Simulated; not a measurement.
# Interface layers in TaN/MgO/TaN

What does a monolayer at the interface do to tunnelling in TaN/MgO/TaN? Both electrodes are TaN rock salt(001); the barrier is MgO rock salt(001) (non-polar). In the first transport cell, after relaxation, the nearest pair of electrode and barrier is N–Mg at 2.09 Å, along the normal, at the lower face and N–Mg at 2.09 Å, along the normal, at the upper one. Added layers are forced onto the same net, whatever their own spacing. All share a net of side 3.065 Å, which strains the lower electrode by -1.9 % and the barrier by +2.0 %, against typed lattice constants near PBE's. The first steps treat the bulk electrodes alone.

Main program and level: unnamed code; PBE DFT, plane waves, PAW files, in the first sound run; inputs show where later runs differ.

**1. The structure**

It takes space group I4/mmm (No. 139, tetragonal). The conventional cell has a = 3.065 Å, b = 3.065 Å, c = 4.480 Å, α = 90.00°, β = 90.00°, γ = 90.00°. Nearest to N lie 6 Ta at 2.17 to 2.24 Å. Nearest to Ta lie 6 N at 2.17 to 2.24 Å. Farther neighbours and most contacts between anions are not listed.

**2. Layer spacing of the electrode**

The electrode is held to the junction's net and relaxed along the normal; its spacing is used for the ideal lead layers.

The input, input.yaml:

```yaml
crystal:
  lattice:
    - [3.065, 0.0, 0.0]
    - [0.0, 3.065, 0.0]
    - [0.0, 0.0, 4.4798048019]
  atoms:
    - { symbol: "N", position: [0.0, 0.0, 0.0] }
    - { symbol: Ta, position: [0.5, 0.5, 0.0] }
    - { symbol: "N", position: [0.5, 0.5, 0.5] }
    - { symbol: Ta, position: [0.0, 0.0, 0.5] }
kpoints:
  mp_grid: { grid: [12, 12, 7] }
scf:
  occupations: { method: fermi_dirac, width: 0.1 }
  max_iter: 150
hamiltonian:
  xc: pbe
relax:
  f_tol: 0.01
  max_steps: 40
  cell: { fix: [a, b, angles] }
```

Command:

```bash
$ dft run input.yaml --threads 4 --pin off --max-ram 12288MiB --backend cpu --events-out ev --progress --plain --runs-dir out
```

Numbers of over 12 decimals in the logs are rounded to 6 here.

The log of the run:

```text
Engine: dft, aarch64-unknown-linux-gnu
Pseudopotentials: kind: paw
Pseudopotential: N, paw, valence charge 5, recommended cutoff 420 eV (normal), N.paw
Pseudopotential: Ta, paw, valence charge 13, recommended cutoff 420 eV (normal), Ta.paw
Functional definition: PBE
  parameter kappa = 0.804
  parameter beta = 0.066725
  exchange = pbe_x(kappa = kappa, mu = beta*pi^2/3)
  correlation = pbe_c(beta = beta)
Crystal: 4 atoms, lattice volume = 42.084 Å³
Basis set: ecut = 420 eV, 815 PW (Γ), exchange–correlation on 48×48×60 points (8 copies of the dense FFT grid, shifted against one another)
Bands: 22, of which v1, the nominal top of the filled ones, is band 18 counted from 1 (17 counted from 0)
Symmetry: 32 space group operations
Space group: I4/mmm (ITA 139), of the structure as read, at distance tolerance 3.5e-5 Å
k-points: 112 of 1008
Non-local potential: N, projectors of the file, l = 0: 2, l = 1: 2, l = 2: 1
Non-local potential: Ta, projectors of the file, l = 0: 3, l = 1: 2, l = 2: 2, l = 3: 1
PAW form: soft (Blöchl's): semilocal exchange-correlation on the pseudo side does not see the compensation charge
PAW one-centre angular grid: N, 110 points (default); XC on 64 Gauss nodes
PAW one-centre angular grid: Ta, 590 points (default); XC on 64 Gauss nodes
Initial density: superposition of atomic densities (neutral atoms: chi_scale 0, normalization atom), corrected by the library's trained network
Initial wavefunctions: pseudopotential atomic-orbital guess
Functional: x = pbe(κ = 0.804, μ = 0.219515), c = pbe(β = 0.066725)
SCF iter   1: F=—  HF=-20635.785455 eV  |F-HF|=—  |Δ(HF+E_count)|=         —  Δρ=2.69e-3  dr2=2.37e-3  ethr=1.77e-3  ⟨swp⟩=5.4  Hψ=23297  notcnv=0  defer=7
automatic band count: the SCF goes on with 26 bands, as 22 were too few: the levels above may hold too much charge
preconditioner: auto → Kerker (q_TF=auto, 2.658 Å⁻¹)  [metal: Δε(μ)=0.016 eV  Ē_g=11.149 eV  σ=0.100 eV  W_gap=0.04  n_scr=14 (ndim 8)  ℏωp=25.6 eV  f_vac=0.000  D(μ)=1.65/eV (n_scr^D=14)]
SCF iter   2: F=—  HF=-20635.784837 eV  |F-HF|=—  |Δ(HF+E_count)|=   6.17e-4  Δρ=1.38e-3  dr2=5.96e-4  ethr=6.57e-6  ⟨swp⟩=2.0  Hψ=4599  notcnv=0  defer=3
SCF iter   3: F=—  HF=-20635.784925 eV  |F-HF|=—  |Δ(HF+E_count)|=   8.78e-5  Δρ=2.30e-4  dr2=1.73e-5  ethr=1.65e-6  ⟨swp⟩=2.4  Hψ=4222  notcnv=0  defer=3
SCF iter   4: F=—  HF=-20635.785060 eV  |F-HF|=—  |Δ(HF+E_count)|=   1.35e-4  Δρ=7.64e-5  dr2=1.12e-6  ethr=4.80e-8  ⟨swp⟩=2.3  Hψ=4429  notcnv=0  defer=3
iter 5 did not close the SCF: its close was put off for the readings that it lacked (scf_convergence_deferred on its scf_iter line)
SCF iter   5: F=-20635.785060 eV  HF=-20635.785060 eV  |F-HF|=6.54e-9  |Δ(HF+E_count)|=   1.33e-8  Δρ=7.04e-6  dr2=8.88e-9  ethr=3.11e-9  ⟨swp⟩=2.0  Hψ=4809  notcnv=0  defer=3
SCF iter   6: F=-20635.785060 eV  HF=-20635.785060 eV  |F-HF|=2.18e-10  |Δ(HF+E_count)|=   7.57e-9  Δρ=1.45e-6  dr2=4.48e-10  ethr=2.47e-11  ⟨swp⟩=2.0  Hψ=7885  notcnv=0
SCF 1 converged in 6 iterations: F = -20635.785060 eV  dr2 = 4.48e-10
  greatest PAW one-centre occupation: 0.999 electrons in one spin orbital (limit 2), on the Ta atom at site 3 (counted from 0), in its partial waves of l = 0
relax step   1: F+E_penalty+E_count = -20635.78505982 eV  Δ(F+E_penalty+E_count) = +0.000e0 eV  max|allowed force component| = 4.891e-29 eV/Å  Δτ_max = 0.0000 Å  P = +9.262 GPa  Ω = 42.084 Å³  fix = [a, b, alpha, beta, gamma]  reactions: a +15.698, b +15.698 GPa  (6 SCF iters, dr2 threshold 1.00e-7 eV, accepted)
Crystal: 4 atoms, lattice volume = 41.841 Å³
Bands: 26, of which v1, the nominal top of the filled ones, is band 18 counted from 1 (17 counted from 0)
Initial density: handed on by an earlier stage of this run
Initial wavefunctions: those handed on with the density
iter 1 solved again at ethr=1.99e-6 eV; its pass at ethr=3.10e-3 eV (dr2=7.18e-4 eV) is discarded
SCF iter   1: F=—  HF=-20635.788786 eV  |F-HF|=—  |Δ(HF+E_count)|=         —  Δρ=1.66e-3  dr2=7.83e-4  ethr=1.99e-6  ⟨swp⟩=2.0  Hψ=13839  notcnv=0
preconditioner: auto → Kerker (q_TF=auto, 2.661 Å⁻¹)  [metal: Δε(μ)=0.033 eV  Ē_g=11.219 eV  σ=0.100 eV  W_gap=0.08  n_scr=14 (ndim 8)  ℏωp=25.7 eV  f_vac=0.000  D(μ)=1.67/eV (n_scr^D=14)]
SCF iter   2: F=—  HF=-20635.788610 eV  |F-HF|=—  |Δ(HF+E_count)|=   1.76e-4  Δρ=8.36e-4  dr2=2.07e-4  ethr=1.99e-6  ⟨swp⟩=1.2  Hψ=2971  notcnv=0
SCF iter   3: F=—  HF=-20635.788702 eV  |F-HF|=—  |Δ(HF+E_count)|=   9.23e-5  Δρ=1.25e-4  dr2=6.71e-6  ethr=5.74e-7  ⟨swp⟩=2.4  Hψ=4068  notcnv=0
iter 4 did not close the SCF: its close was put off for the readings that it lacked (scf_convergence_deferred on its scf_iter line)
SCF iter   4: F=-20635.788701 eV  HF=-20635.788701 eV  |F-HF|=1.50e-9  |Δ(HF+E_count)|=   1.75e-6  Δρ=3.32e-5  dr2=1.54e-7  ethr=1.86e-8  ⟨swp⟩=2.3  Hψ=3946  notcnv=0
iter 5 did not close the SCF: its close was put off for the readings that it lacked (scf_convergence_deferred on its scf_iter line)
SCF iter   5: F=-20635.788701 eV  HF=-20635.788701 eV  |F-HF|=8.11e-10  |Δ(HF+E_count)|=   8.65e-9  Δρ=2.92e-6  dr2=1.54e-9  ethr=4.28e-10  ⟨swp⟩=2.1  Hψ=4152  notcnv=0
SCF iter   6: F=-20635.788701 eV  HF=-20635.788701 eV  |F-HF|=1.09e-11  |Δ(HF+E_count)|=  8.69e-10  Δρ=4.14e-7  dr2=4.65e-11  ethr=4.28e-12  ⟨swp⟩=1.0  Hψ=7641  notcnv=0
SCF 2 converged in 6 iterations: F = -20635.788701 eV  dr2 = 4.65e-11
relax step   2: F+E_penalty+E_count = -20635.78870065 eV  Δ(F+E_penalty+E_count) = -3.641e-3 eV  max|allowed force component| = 6.545e-30 eV/Å  Δτ_max = 0.0000 Å  P = +11.119 GPa  Ω = 41.841 Å³  energy of the carried Pulay correction = +7.499e-4 eV  fix = [a, b, alpha, beta, gamma]  reactions: a +16.741, b +16.741 GPa  (6 SCF iters, dr2 threshold 4.00e-7 eV, accepted)
Crystal: 4 atoms, lattice volume = 41.833 Å³
iter 1 solved again at ethr=2.27e-9 eV; its pass at ethr=3.10e-3 eV (dr2=8.19e-7 eV) is discarded
SCF iter   1: F=—  HF=-20635.788559 eV  |F-HF|=—  |Δ(HF+E_count)|=         —  Δρ=5.60e-5  dr2=9.24e-7  ethr=2.27e-9  ⟨swp⟩=2.0  Hψ=13308  notcnv=0
preconditioner: auto → Kerker (q_TF=auto, 2.661 Å⁻¹)  [metal: Δε(μ)=0.038 eV  Ē_g=11.217 eV  σ=0.100 eV  W_gap=0.10  n_scr=14 (ndim 8)  ℏωp=25.7 eV  f_vac=0.000  D(μ)=1.66/eV (n_scr^D=14)]
SCF iter   2: F=—  HF=-20635.788731 eV  |F-HF|=—  |Δ(HF+E_count)|=   1.71e-4  Δρ=3.40e-5  dr2=3.42e-7  ethr=2.27e-9  ⟨swp⟩=2.0  Hψ=4960  notcnv=0
iter 3 did not close the SCF: its close was put off for the readings that it lacked (scf_convergence_deferred on its scf_iter line)
SCF iter   3: F=-20635.788731 eV  HF=-20635.788731 eV  |F-HF|=3.69e-9  |Δ(HF+E_count)|=   1.09e-7  Δρ=8.59e-6  dr2=1.47e-8  ethr=9.49e-10  ⟨swp⟩=2.0  Hψ=3923  notcnv=0
iter 4 did not close the SCF: its close was put off for the readings that it lacked (scf_convergence_deferred on its scf_iter line)
SCF iter   4: F=-20635.788731 eV  HF=-20635.788731 eV  |F-HF|=3.64e-11  |Δ(HF+E_count)|=   1.55e-9  Δρ=3.65e-6  dr2=2.65e-9  ethr=4.07e-11  ⟨swp⟩=2.4  Hψ=3764  notcnv=0
iter 5 did not close the SCF: its close was put off for the readings that it lacked (scf_convergence_deferred on its scf_iter line)
SCF iter   5: F=-20635.788731 eV  HF=-20635.788731 eV  |F-HF|=2.18e-11  |Δ(HF+E_count)|=  5.38e-10  Δρ=7.46e-7  dr2=9.51e-11  ethr=7.36e-12  ⟨swp⟩=2.6  Hψ=4410  notcnv=0
SCF iter   6: F=-20635.788731 eV  HF=-20635.788731 eV  |F-HF|=7.28e-12  |Δ(HF+E_count)|=  3.27e-11  Δρ=9.95e-8  dr2=2.18e-12  ethr=1.00e-12  ⟨swp⟩=1.1  Hψ=6304  notcnv=0
SCF 3 converged in 6 iterations: F = -20635.788731 eV  dr2 = 2.18e-12
relax step   3: F+E_penalty+E_count = -20635.78873071 eV  Δ(F+E_penalty+E_count) = -3.006e-5 eV  max|allowed force component| = 4.294e-29 eV/Å  Δτ_max = 0.0000 Å  P = +11.188 GPa  Ω = 41.833 Å³  energy of the carried Pulay correction = +7.768e-4 eV  fix = [a, b, alpha, beta, gamma]  reactions: a +16.777, b +16.777 GPa  (6 SCF iters, dr2 threshold 3.89e-8 eV, accepted)
Initial wavefunctions: pseudopotential atomic-orbital guess (no wavefunctions were taken with the density)
iter 1 solved again at ethr=3.93e-8 eV; its pass at ethr=3.10e-3 eV (dr2=1.41e-5 eV) is discarded
SCF iter   1: F=—  HF=-20635.787805 eV  |F-HF|=—  |Δ(HF+E_count)|=         —  Δρ=4.58e-5  dr2=1.59e-7  ethr=3.93e-8  ⟨swp⟩=3.2  Hψ=20431  notcnv=0
preconditioner: auto → Kerker (q_TF=auto, 2.661 Å⁻¹)  [metal: Δε(μ)=0.039 eV  Ē_g=11.216 eV  σ=0.100 eV  W_gap=0.10  n_scr=14 (ndim 8)  ℏωp=25.7 eV  f_vac=0.000  D(μ)=1.66/eV (n_scr^D=14)]
SCF iter   2: F=—  HF=-20635.787976 eV  |F-HF|=—  |Δ(HF+E_count)|=   1.71e-4  Δρ=2.08e-5  dr2=2.14e-8  ethr=4.42e-10  ⟨swp⟩=2.6  Hψ=5194  notcnv=0
SCF iter   3: F=—  HF=-20635.787976 eV  |F-HF|=—  |Δ(HF+E_count)|=   4.80e-8  Δρ=7.47e-6  dr2=3.38e-9  ethr=5.94e-11  ⟨swp⟩=2.2  Hψ=3828  notcnv=0
SCF iter   4: F=—  HF=-20635.787976 eV  |F-HF|=—  |Δ(HF+E_count)|=   7.09e-9  Δρ=4.58e-7  dr2=5.16e-11  ethr=9.38e-12  ⟨swp⟩=2.1  Hψ=3980  notcnv=0
iter 5 did not close the SCF: its close was put off for the readings that it lacked (scf_convergence_deferred on its scf_iter line)
SCF iter   5: F=-20635.787976 eV  HF=-20635.787976 eV  |F-HF|=7.28e-12  |Δ(HF+E_count)|=  1.09e-11  Δρ=1.50e-7  dr2=3.30e-12  ethr=1.00e-12  ⟨swp⟩=1.0  Hψ=2912  notcnv=0
iter 6 did not close the SCF: its close was put off for the readings that it lacked (scf_convergence_deferred on its scf_iter line)
SCF iter   6: F=-20635.787976 eV  HF=-20635.787976 eV  |F-HF|=3.64e-12  |Δ(HF+E_count)|=  7.28e-12  Δρ=4.59e-8  dr2=5.89e-13  ethr=1.00e-12  ⟨swp⟩=1.0  Hψ=2912  notcnv=0
iter 7 did not close the SCF: its close was put off for the readings that it lacked (scf_convergence_deferred on its scf_iter line)
SCF iter   7: F=-20635.787976 eV  HF=-20635.787976 eV  |F-HF|=1.09e-11  |Δ(HF+E_count)|=    0.00e0  Δρ=2.05e-8  dr2=6.62e-14  ethr=1.00e-12  ⟨swp⟩=1.0  Hψ=2912  notcnv=0
iter 8 did not close the SCF: its close was put off for the readings that it lacked (scf_convergence_deferred on its scf_iter line)
SCF iter   8: F=-20635.787976 eV  HF=-20635.787976 eV  |F-HF|=0.00e0  |Δ(HF+E_count)|=  7.28e-12  Δρ=5.61e-9  dr2=8.08e-15  ethr=1.00e-12  ⟨swp⟩=1.0  Hψ=2912  notcnv=0
SCF iter   9: F=-20635.787976 eV  HF=-20635.787976 eV  |F-HF|=3.64e-12  |Δ(HF+E_count)|=    0.00e0  Δρ=9.09e-10  dr2=9.50e-17  ethr=1.00e-12  ⟨swp⟩=1.4  Hψ=6336  notcnv=0
SCF 4 converged in 9 iterations: F = -20635.787976 eV  dr2 = 9.50e-17
relax step   4: F+E_penalty+E_count = -20635.78797642 eV  Δ(F+E_penalty+E_count) = +7.543e-4 eV  max|allowed force component| = 4.468e-29 eV/Å  Δτ_max = 0.0000 Å  P = +11.159 GPa  Ω = 41.833 Å³  fix = [a, b, alpha, beta, gamma]  reactions: a +16.758, b +16.758 GPa  stress off target by 3.97e-2 GPa on what of the cell is left free  SCF on the basis re-selected at this cell (its energy is not comparable with the rows above)  (9 SCF iters)
basis re-selected at this cell: Δ(F+E_penalty+E_count) = +7.543e-4 eV, ΔP = -0.029 GPa vs the last step (what re-selecting the basis moved, of the pressure what is left beyond the Pulay correction that the steps carried, after the strain that the cell walked since its last selection, with what the two solves' SCF thresholds leave and, on support functions, any second-order correction that the steps lacked; it is no m [...]
SCF converged after 9 iterations
Free energy (F): -20635.787976 eV
Harris-Foulkes:  -20635.787976 eV  (|F-HF|=3.64e-12)
Internal energy: -20635.734338 eV  (E = F + TS)
E sigma→0 (E₀):  -20635.761157 eV
Entropy (-TS):   -0.053639 eV (-13.410 meV/atom)
Fermi energy:    22.085428 eV
--- Per-component energies (eV) ---
  E_band       = -75.577092
  E_kinetic    = 1005.581892
  E_local      = -1145.442740  (includes V_loc(G=0)·N_el)
  E_nonlocal   = 120.617867
  E_hartree    = 388.219883
  E_xc         = -561.306102
  E_vxc        = -566.696788  (∫ρ·V_xc dr)
  E_paw        = -17049.200746  (= ΣΔE_a)
  E_vpaw       = -266.077590  (= ΣTr[D̂ρ^β])
  E_aug_tail   = 0.000501  (compensation charges beyond the density's cutoff)
  E_ewald      = -3394.204893
  E_smearing   = -0.053639  (= −TS)
  E_closure    = 0.000000  (closes the sum)
  Σ components = -20635.787976   (vs F -20635.787976, Δ=0.00e0)
--- Forces (eV/Å), atoms counted from 1 ---
  atom   1  N     -0.00000000    -0.00000000     0.00000000
  atom   2  Ta    -0.00000000    -0.00000000     0.00000000
  atom   3  N     -0.00000000    -0.00000000    -0.00000000
  atom   4  Ta    -0.00000000    -0.00000000    -0.00000000
  max |Σ_I F_I| component: 3.19e-28 eV/Å
--- Stress (GPa, compression-positive) ---
       16.758150       0.000000       0.000000
        0.000000      16.758150       0.000000
        0.000000       0.000000      -0.039748
  P = ⅓ Tr σ = 11.1589 GPa (111.589 kbar)
--- Relaxed structure (3 steps of the walk, 3 accepted, 1 SCFs on fresh bases) ---
  F+E_penalty+E_count = -20635.78797642 eV   max|allowed force component| = 4.468e-29 eV/Å   (the final SCF, on the basis selected at the relaxed cell)
  cell:  # Å, volume = 41.8326 Å³
    - [3.065, 0.0, 0.0]
    - [0.0, 3.065, 0.0]
    - [0.0, 0.0, 4.453014]
  atoms:
    - { symbol: N, position: [0, 0, 0] }
    - { symbol: Ta, position: [0.5, 0.5, 0] }
    - { symbol: N, position: [0.5, 0.5, 0.500000] }
    - { symbol: Ta, position: [0, 0, 0.500000] }
```

It took 6.9 s on 4 threads of Arm Neoverse V1, shared host; peak memory 0.41 GiB; 24 s of CPU time.

The steps of the relaxation:

| step | energy less that of the first step (eV) | largest force component (eV/Å) | pressure (GPa) | volume (Å³) |
| --- | --- | --- | --- | --- |
| 1 | 0.0000 | 0.0000 | 9.26 | 42.08 |
| 2 | -0.0036 | 0.0000 | 11.12 | 41.84 |
| 3 | -0.0037 | 0.0000 | 11.19 | 41.83 |
| 4* | -0.0029 | 0.0000 | 11.16 | 41.83 |

Relaxation steps marked * repeat the geometry before them on a plane-wave basis chosen anew for their cell, so energy and pressure can jump there.

The run keeps the 32 symmetry operations that it works with, so distortions that break them were not tested.

```csv
"conventional cell, symmetrised",before,after,change
a (Å),3.065,3.065,+0.0 %
b (Å),3.065,3.065,+0.0 %
c (Å),4.480,4.453,-0.6 %
volume (Å³/atom),10.52,10.46,-0.6 %
```

The relaxed structure:

```cif
data_structure
_symmetry_space_group_name_H-M 'P 1'
_symmetry_Int_Tables_number 1
_cell_length_a 3.0650
_cell_length_b 3.0650
_cell_length_c 4.4530
_cell_angle_alpha 90.000
_cell_angle_beta 90.000
_cell_angle_gamma 90.000
_cell_volume 41.83
loop_
_atom_site_label
_atom_site_type_symbol
_atom_site_fract_x
_atom_site_fract_y
_atom_site_fract_z
_atom_site_occupancy
N1 N 0.00000 0.00000 0.00000 1
Ta2 Ta 0.50000 0.50000 0.00000 1
N3 N 0.50000 0.50000 0.50000 1
Ta4 Ta 0.00000 0.00000 0.50000 1
```

This step gave:

| Quantity | Value |
| --- | --- |
| free energy | -20635.7880 eV |
| Fermi energy | 22.09 eV |
| pressure | 11.16 GPa |

The cell shrank by 0.6 % in volume.

(Part 1 of 7 ends here.)

[Logs are printed without paths, hosts, clocks, repeated set-up lines and the standing remarks that a program may print on its own settings, such as how far it seeks lower states.]

[Hosts, paths, dates, database ids (printed as entryN), source tags and the programs' standing remarks are cut or masked in the printed files.]
